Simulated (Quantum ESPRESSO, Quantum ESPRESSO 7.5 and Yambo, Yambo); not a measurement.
**PtS2 (1T monolayer): Bethe-Salpeter spectra with Yambo**

Aim: the absorption spectrum of PtS2 (1T monolayer) with electron-hole interaction, and what each part of the kernel does.

Main program and level: Quantum ESPRESSO 7.5 and Yambo 5.3.0; PBE and many-body steps on it, plane waves.

**1. The structure**

The cell holds 3 atoms: 1 Pt and 2 S. Cell: a = 3.574 Å, b = 3.574 Å, c = 15.000 Å, α = 90.0°, β = 90.0°, γ = 120.0°. Vacuum lies along c.

As a file:

```cif
data_structure
_symmetry_space_group_name_H-M 'P 1'
_symmetry_Int_Tables_number 1
_cell_length_a 3.5735
_cell_length_b 3.5735
_cell_length_c 15.0000
_cell_angle_alpha 90.000
_cell_angle_beta 90.000
_cell_angle_gamma 120.000
_cell_volume 165.89
loop_
_atom_site_label
_atom_site_type_symbol
_atom_site_fract_x
_atom_site_fract_y
_atom_site_fract_z
_atom_site_occupancy
Pt1 Pt 0.00000 0.00000 0.50000 1
S2 S 0.33333 0.66667 0.58186 1
S3 S 0.66667 0.33333 0.41814 1
```

The structure was relaxed with PBE. The runs that relaxed it are not among those shown. Spin-orbit coupling is left out unless a step names it.

**2. Empty states on the mesh, 6×6×1 mesh, 168 bands**

This step: Quantum ESPRESSO 7.5; DFT, PBE, plane waves, norm-conserving pseudopotentials.

The sums over transitions need many empty states on a uniform mesh; this step solves for them.

pw.in reads:

```
&control
  calculation = 'nscf'
  prefix = 'x'
  outdir = 'o'
  pseudo_dir = 'pseudo'
/
&system
  ibrav = 0
  nat = 3
  ntyp = 2
  ecutwfc = 76.0
  nbnd = 168
  force_symmorphic = .true.
/
&electrons
  conv_thr = 1e-9
  electron_maxstep = 80
  diago_full_acc = .true.
  diago_thr_init = 5e-6
/
ATOMIC_SPECIES
  Pt 195.08 Pt.upf
  S 32.06 S.upf
CELL_PARAMETERS angstrom
  3.5735303220 0.0000000000 0.0000000000
  -1.7867651610 3.0947680400 0.0000000000
  0.0000000000 0.0000000000 15.0000000000
ATOMIC_POSITIONS crystal
  Pt 0.0000000000 0.0000000000 0.5000000000
  S 0.3333333333 0.6666666667 0.5818569338
  S 0.6666666667 0.3333333333 0.4181430662
K_POINTS automatic
  6 6 1 0 0 0
```

Run with:

```bash
$ OMP_NUM_THREADS=1 mpirun -n 4 pw.x -nk 4 -in pw.in > pw.out
```

Output:

```text
Program PWSCF v.7.5 starts

     This program is part of the open-source Quantum ESPRESSO suite
     for quantum simulation of materials; please cite
         "P. Giannozzi et al., J. Phys.:Condens. Matter 21 395502 (2009);
         "P. Giannozzi et al., J. Phys.:Condens. Matter 29 465901 (2017);
         "P. Giannozzi et al., J. Chem. Phys. 152 154105 (2020);
     in publications or presentations arising from this work. More details at

     Atomic positions and unit cell read from directory:
     o/x.save/

     Message from routine setup:
[...]
k = 0.0000 0.3849 0.0000 ( 12540 PWs)   bands (ev):

[...]
[... 9 further rows ...]
    51.1679  51.4786  51.6429  51.8701  52.2365  52.6870  52.8255  52.9193
    53.3630  53.5535  53.5977  53.9138  53.9997  54.2392  54.2702  54.3921

          k = 0.0000-0.5774 0.0000 ( 12518 PWs)   bands (ev):

     [... further k-points ...]

     highest occupied, lowest unoccupied level (ev):    -0.8916    1.1476

     XML data file, pseudopotentials, collected wavefunctions

=------------------------------------------------------------------------------=
   JOB DONE.
=------------------------------------------------------------------------------=
```

The job ended after 46 s (4 MPI ranks of Arm Neoverse V1, shared host; peak memory 1 GiB; 3 min of CPU time).

This step gave:

```yaml
gap: 2.039 eV
k_of_the_valence_top: 0.1667, 0.1667, 0
k_of_the_conduction_bottom: 0, 0.1667, 0
least_direct_gap: 2.065 eV
k_points_computed: 7
lowest_point_of_the_top_converged_band_above_the_valence_top: 53.8707 eV
```

On this mesh the gap is 2.039 eV.

The density comes from a self-consistent run that is not shown.

**3. Conversion and set-up**

This step: Yambo 5.3.0; conversion and set-up on PBE, plane waves, norm-conserving pseudopotentials.

The states are converted to the many-body program's format and the q mesh is built.

Run with:

```bash
$ (cd o/x.save; p2y > p2y.log; mv SAVE ../..); yambo > setup.log
```

Output:

```text
 Yambo, version 5.3.0

 [02] CORE Variables Setup
 =========================

  [02.01] Unit cells
  ==================

  Cell kind             :  HCP
  Atoms in the cell     :  Pt  S
  number of Pt atoms    :  1
  number of S  atoms    :  2

  List of atomic masses
  Mass of Pt    :  195.0800
  Mass of S     :  32.06000

  List of atomic coordinates    : [cc]
  Pt1       :   0.00000   0.00000  14.17295  order 1
  S1       : -0.33765E-09   3.8988       16.493      order 2
  S2       :   3.37650   1.94942  11.85264  order 3

[...]
BZ  Q-points                                      :   36

 K/Q-points units:
 rlu = crystal or reduced units; cc = cartesian coordinates; iku = interal k-units

 Q [1]          [rlu]:  0.000000  0.000000  0.000000
 Q [2]          [rlu]:  0.89679E-17  0.16667       0.0000
 Q [3]          [rlu]:  0.17936E-16  0.33333       0.0000
 Q [4]          [rlu]: -0.26904E-16 -0.50000       0.0000
 Q [5]          [rlu]:  0.166667  0.166667  0.000000
 Q [6]          [rlu]:  0.166667  0.333333  0.000000
 Q [7]          [rlu]:  0.333333  0.333333  0.000000

  [03.01] X indexes
  =================

   [03.01.01] Sigma indexes
   ========================

 [06] Game Over & Game summary
```

**4. Screening and self-energy, 6×6×1 mesh, 168 bands, screening to 176.9 eV**

G0W0 replaces the xc potential by the self-energy, built once from these orbitals. Only a window of levels is corrected, while the sums run over the empty bands that the input names.

This step: G0W0 on PBE, plane waves, norm-conserving pseudopotentials.

gw1.in reads:

```
HF_and_locXC
gw0
dyson
ppa
em1d
rim_cut
rim_w
RandQpts= 3000000
RandGvec= 100 RL
CUTGeo= "slab z"
RandGvecW= 9 RL
EXXRLvcs= 76 Ry
VXCRLvcs= 304 Ry
Chimod= "HARTREE"
% BndsRnXp
 1 | 168 |
%
NGsBlkXp= 13 Ry
% LongDrXp
 1 | 1 | 0 |
%
% GbndRnge
 1 | 168 |
%
DysSolver= "n"
ExtendOut
PPAPntXp= 27.21138 eV
% QPkrange
 1 | 7 | 10 | 17 |
%
```

Run with:

```bash
$ OMP_NUM_THREADS=1 mpirun -n 4 yambo -F gw1.in -J gw1 -C gw1 > gw1.log
```

Output:

```text
 Yambo, version 5.3.0

 [02] CORE Variables Setup
 =========================

  [... cell, symmetries and grids as in the set-up ...]

  [02.05] Energies & Occupations
  ==============================

  [X] === General ===
  [X] Electronic Temperature                        :  0.000000  0.000000 [eV K]
  [X] Bosonic    Temperature                        :  0.000000  0.000000 [eV K]
  [X] Finite Temperature mode                       : no
  [X] El. density                                   :  0.18084E+24 [cm-3]
[...]
Sc bands terminator                              : no
  Sx RL components                                 :  12631

  QP @ state[ 1 ] K range                          :   1   7
  QP @ state[ 1 ] b range                          :  10  17
  GF energies kind                                 : Perdew, Burke & Ernzerhof(X)+Perdew, Burke & Ernzerhof(C)
  GF WF`s kind                                     : Perdew, Burke & Ernzerhof(X)+Perdew, Burke & Ernzerhof(C)
  Xs energies kind                                 : Perdew, Burke & Ernzerhof(X)+Perdew, Burke & Ernzerhof(C)
  Xs WF`s kind                                     : Perdew, Burke & Ernzerhof(X)+Perdew, Burke & Ernzerhof(C)

 [14] Game Over & Game summary
```

Numbers from this step:

```
G0W0 gap on the mesh                         : 3.271 eV
starting gap on the mesh                     : 2.039 eV
k of the valence top                         : 0, 0.1667, 0
k of the conduction bottom                   : 0, 0.1667, 0
least direct G0W0 gap on the computed points : 3.271 eV
```

The gap on the mesh goes from 2.04 eV to 3.27 eV, a correction of +1.23 eV.

The gap opens by 1.232 eV; the next steps shift the empty bands rigidly by 1.206 eV, the correction at the start's least direct gap.

**5. Excitons**

Optical absorption needs the electron-hole interaction, solved here in a basis of vertical transitions on the mesh.

This step: Bethe-Salpeter equation on PBE with a scissors shift, plane waves, norm-conserving pseudopotentials.

bse2.in reads:

```
optics
bss
bse
em1s
dipoles
rim_cut
rim_w
RandQpts= 3000000
RandGvec= 100 RL
CUTGeo= "slab z"
RandGvecW= 9 RL
Chimod= "HARTREE"
BSKmod= "SEX"
BSEmod= "resonant"
BSSmod= "d"
BSENGexx= 30 Ry
BSENGBlk= 6 Ry
% BSEQptR
 1 | 1 |
%
% BSEBands
 7 | 20 |
%
% BEnRange
 0 | 8 | eV
%
% BDmRange
 0.1 | 0.1 | eV
%
BEnSteps= 161
% BLongDir
 1 | 0 | 0 |
%
% BndsRnXs
 1 | 86 |
%
NGsBlkXs= 6 Ry
% LongDrXs
 1 | 1 | 0 |
%
% KfnQP_E
 1.206 | 1.0 | 1.0 |
%
WRbsWF
```

Run with:

```bash
$ OMP_NUM_THREADS=1 mpirun -n 4 yambo -F bse2.in -J bse2 -C bse2 > bse2.log
```

Output:

```text
 Yambo, version 5.3.0

 [02] CORE Variables Setup
 =========================

  [... cell, symmetries and grids as in the set-up ...]

  [02.05] Energies & Occupations
  ==============================

  [X] === General ===
  [X] Electronic Temperature                        :  0.000000  0.000000 [eV K]
  [X] Bosonic    Temperature                        :  0.000000  0.000000 [eV K]
  [X] Finite Temperature mode                       : no
  [X] El. density                                   :  0.18084E+24 [cm-3]
  [X] Fermi Level                                   : -0.891555 [eV]

  [X] === Gaps and Widths ===
  [X] Conduction Band Min                           :  2.039191 [eV]
  [X] Valence Band Max                              :  0.000000 [eV]
  [X] Filled Bands                                  :  15
  [X] Empty Bands                                   :   16  168
  [X] Direct Gap                                    :  2.064824 [eV]
  [X] Direct Gap localized at k                     :  2
  [X] Indirect Gap                                  :  2.039191 [eV]
  [X] Indirect Gap between kpts                     :   5   2
  [X] Last valence band width                       :  1.366429 [eV]
  [X] 1st conduction band width                     :  1.156562 [eV]

 [03] Transferred momenta grid and indexing
 ==========================================

 [BZ sampling] Q-grid is User defined and/or read from the database

 IBZ Q-points                                      :   7
 BZ  Q-points                                      :   36

 K/Q-points units:
 rlu = crystal or reduced units; cc = cartesian coordinates; iku = interal k-units

 Q [1]          [rlu]:  0.000000  0.000000  0.000000
 Q [2]          [rlu]:  0.89679E-17  0.16667       0.0000
 Q [3]          [rlu]:  0.17936E-16  0.33333       0.0000
 Q [4]          [rlu]: -0.26904E-16 -0.50000       0.0000
 Q [5]          [rlu]:  0.166667  0.166667  0.000000
 Q [6]          [rlu]:  0.166667  0.333333  0.000000
 Q [7]          [rlu]:  0.333333  0.333333  0.000000

  [03.01] X + BSE indexes
  =======================

   [03.01.01] Sigma indexes
   ========================

 [04] Coloumb potential Random Integration (RIM)
 ===============================================

 Performing RIM of v_slab

  [04.01] RIM initialization
  ==========================

  * Diagonal components only detected *

  8 x (sBL volume)        :  0.049240 [a.u.]
  sBZ random points       :  3000000
  Points outside the sBZ  :  24001124
  RL volume               :  0.221578 [a.u.]
  Integrated volume       :  0.221567 [a.u.]

  [04.02] RIM integrals
  =====================

  Gamma point sphere radius             :  0.042044 [a.u.]
  Points outside the sphere             :  2398760
  [Int_sBZ(q=0) 1/q^2]*(Vol_sBZ)^(-1/3) =:  7.537040
                                 should be <:  7.795600

  Summary of Coulomb integrals for non-metallic bands |Q|[au] RIM/Bare

  Q [1] 0.100000E-4 0.966833 * Q [2] 0.179061 1.019960
  Q [5] 0.310143 1.030508 * Q [3] 0.358123 1.026927
  Q [6] 0.473752 1.018421 * Q [4] 0.537184 1.015215
  Q [7] 0.620286 1.011349
  Non-periodic chartesian directions : none
  Optical renormalization            :  28.34589 [au]
  Polarizability dimension           : length

 [05] Coloumb potential CutOffslab
 =================================

 Cut directionsZ
 Slab Cutoff:Z
 Symmetry test passed : yes

 [WARNING] [Xs] User bands 1-86 break level degeneracy

 [06] External/Internal QP corrections
 =====================================

 [QP_apply] Action to be applied: USER defined scissor

  [06.01]  QP corrections report
  ==============================

  [K+QP] === General ===
  [K+QP] Electronic Temperature                     :  0.000000  0.000000 [eV K]
  [K+QP] Bosonic    Temperature                     :  0.000000  0.000000 [eV K]
  [K+QP] Finite Temperature mode                    : no
  [K+QP] El. density                                :  0.18084E+24 [cm-3]
  [K+QP] Fermi Level                                :  0.000000 [eV]

[...]
[WARNING] [r,Vnl^pseudo] included in position and velocity dipoles.

  [WARNING] In case H contains other non local terms, these are neglected

 [08] Static Dielectric Matrix
 =============================

 [WR./bse2//ndb.em1s]------------------------------------------------------------
  Brillouin Zone Q/K grids (IBZ/BZ)                :    7   36    7   36
  RL vectors                                       :  15319 [WF]
  Coulomb cutoff potential                         : slab z
  Electronic Temperature                           :  0.000000 [K]
  Bosonic    Temperature                           :  0.000000 [K]
  Static diel. fun.  energies                      : Perdew, Burke & Ernzerhof(X)+Perdew, Burke & Ernzerhof(C)
  wavefunctions                                    : Perdew, Burke & Ernzerhof(X)+Perdew, Burke & Ernzerhof(C)
  Global Gauge                                     : length
  X matrix size                                    :  305
  X band range                                     :    1   86
  X e/h energy range                               : -1.000000 -1.000000 [eV]
  X Time ordering                                  : T
  X Hxc Kernel                                     : HARTREE
  X Drude frequency                                :  0.000000  0.000000
  X poles                                          :  100.0000 [o/o]
  RL vectors in the sum                            :  15319
  [r,Vnl] included                                 : yes
  Field direction                                  :  0.707107E-5  0.707107E-5   0.00000
  BZ energy Double Grid                            : no
  BZ energy DbGd points                            : 0
  BZ Q point size factor                           : -1.000000
  X Optical Averaged directions                    : none

 [09] Bethe Salpeter Equation driver
 ===================================

 [WARNING] Coulomb cutoff at q=0. Default/Suggested Lkind= bar

  [09.01] Bethe Salpeter Equation @q1
  ===================================

   [09.01.01] Transition pre-analysis @q1
   ======================================

   [09.01.02] Transition Groups build-up @q1
   =========================================

   [BSK] Transition groups (total):  14
   [BSK] Size (resonant):  1620
   [BSK]         (total):  1620
   [BSK] N. of matrices :  1

   [09.01.03] Loading Dipoles @q1
   ==============================

   [09.01.04] Independent Particles properties @q1
   ===============================================

   Optical renormalization       :  28.34589 [a.u.]
   Polarizability dimension      : length

   ==========================================================

   [BSE] Exchange components :  3091
   [BSE] Correlation components :   305  1449

    [09.01.05.01] RIM-W interpolation
    =================================

    [WARNING] RIM-W works only for 2D semiconductors with slab cutoff
    Found compatible q grid: 2D
    q_min[ 1 ]:  0.16667      0.24765E-11   0.0000     [rlu]
     0.166667  0.083333  0.000000 [iku]
    q_min[ 2 ]:  0.20260E-16  0.16667       0.0000     [rlu]
     0.20260E-16  0.16667       0.0000     [iku]
    G-vectors :   9
    G-vectors loaded:   63
    Number of interpolated frequencies:  1

    Evaluating coefficients q = 0

    [09.01.05.02] RIM-W integrals
    =============================

    8 x (sBL volume)        :  0.049240 [a.u.]
    sBZ random points       :  3000000
    Points outside the sBZ  :  24001124
    RL volume               :  0.221578 [a.u.]
    Integrated volume       :  0.221567 [a.u.]

    [09.01.05.03] RIM integrals
    ===========================

    Comparison between head Wc = W - v averages: < Wc > [au] RIM-W/RIM

     < -Wc [Q = 1] > 0.359583E-1 0.448494E-4 * < -Wc [Q = 2] > 0.005448 0.005258
     < -Wc [Q = 3] > 0.973821E-3 0.953834E-3 * < -Wc [Q = 4] > 0.324999E-3 0.321414E-3
     < -Wc [Q = 5] > 0.001429 0.001394 * < -Wc [Q = 6] > 0.458829E-3 0.453117E-3
     < -Wc [Q = 7] > 0.211547E-3 0.209251E-3

    Comparison between head Wc = W - v averages: < Wc > [au] RIM-W/RIM

     < -Wc [G = 1,G`=0] > 0.359583E-1 0.448494E-4 * < -Wc [G = 2,G`=0] >-0.002274 0.000000
     < -Wc [G = 3,G`=0] >-0.002274 0.000000 * < -Wc [G = 4,G`=0] > 0.488269E-4  0.00000
     < -Wc [G = 5,G`=0] > 0.487840E-4  0.00000 * < -Wc [G = 6,G`=0] > 0.117798E-3  0.00000
     < -Wc [G = 7,G`=0] > 0.117838E-3  0.00000 * < -Wc [G = 8,G`=0] >-0.310824E-4  0.00000
     < -Wc [G = 9,G`=0] >-0.310836E-4  0.00000

    [09.01.05.04] Screened interaction header I/O
    =============================================

    [09.01.05.05] Main kernel loop
    ==============================

    [09.01.05.06] Wave-Function Phases
    ==================================

    [BSE] WF phases found       :  74.82993 [o/o]

   [09.01.06] BSE solver(s) @q1
   ============================

   [09.01.07] Diago Solver @q1
   ===========================

 [12] Game Over & Game summary
```

This step gave:

```
transitions in the window                                      : 1620
direct gap of the transition levels                            : 3.271 eV
lowest state                                                   : 2.279 eV
first strong exciton (over a fiftieth of the strongest listed) : 2.336 eV
binding of the lowest state below the direct gap               : 0.9915 eV
```

The lowest state lies at 2.279 eV, 0.991 eV under the direct gap.

Lines within 3 meV are set at the lowest of them, and the highest group, which the list may cut short, is left out. Lines of the exciton spectrum (strongest = 100):

```csv
position (eV),lines merged,"strength, relative"
2.279,2,0.0
2.336,1,1.1
2.355,2,100
2.371,2,18
2.378,1,0.5
2.387,1,0.0
2.390,1,0.0
2.402,1,0.0
2.423,1,0.0
2.430,2,4.8
2.435,1,1.0
2.438,1,0.0
2.466,1,0.5
2.474,1,0.1
2.546,2,0.3
2.570,2,17
```

The Im polarisability of the sheet has structure finer than the step of the table below, so its rows give means over 0.25 eV, whole bins alone (the curve runs from 0 to 8 eV). Peaks (eV: height): BSE 2.350: 52.4, 2.850: 23.1, 6.850: 10.8; no electron-hole interaction 3.300: 28.2, 3.800: 24.4, 4.150: 20.5, 5.050: 10.3, 7.950: 9.45.

Sheet polarisability (bohr); field along x; broadening 0.1 eV; transition window only. Limits: finite bands, cutoff and mesh; no spin polarisation; d states lean on the start; no spin-orbit coupling; exciton not shown settled in the k mesh. Im polarisability of the sheet against photon energy; means over each step:

```csv
photon energy (eV),BSE,no electron-hole interaction
0.25,0.218,0.103
0.50,0.271,0.118
0.75,0.347,0.137
1.00,0.463,0.162
1.25,0.657,0.195
1.50,1.02,0.240
1.75,1.88,0.304
2.00,4.97,0.401
2.25,28.2,0.561
2.50,30.3,0.860
2.75,17.5,1.57
3.00,16.0,4.34
3.25,15.4,20.2
3.50,9.04,21.8
3.75,5.86,19.1
4.00,7.34,16.6
4.25,9.22,17.6
4.50,6.89,11.9
4.75,4.77,7.30
5.00,2.57,8.81
5.25,3.17,8.56
5.50,2.73,7.54
5.75,2.71,5.99
6.00,5.40,3.10
6.25,3.72,3.62
6.50,4.58,2.25
6.75,7.25,3.52
7.00,8.31,4.67
7.25,4.71,4.06
7.50,4.25,3.74
7.75,4.59,6.63
```

(Continued in part 2 of 4.)

[Paths, hosts, dates, memory and timing lines, banners, echoed tables and standing remarks are left out of the program output.]

[Logs are printed without paths, hosts, clocks, repeated set-up lines and the standing remarks that a program may print on its own settings, such as how far it seeks lower states.]

[Runs of the session that timed out or met a known fault of the program may be left out.]

[Hosts, paths, dates, database ids (printed as entryN), source tags and the programs' standing remarks are cut or masked in the printed files.]
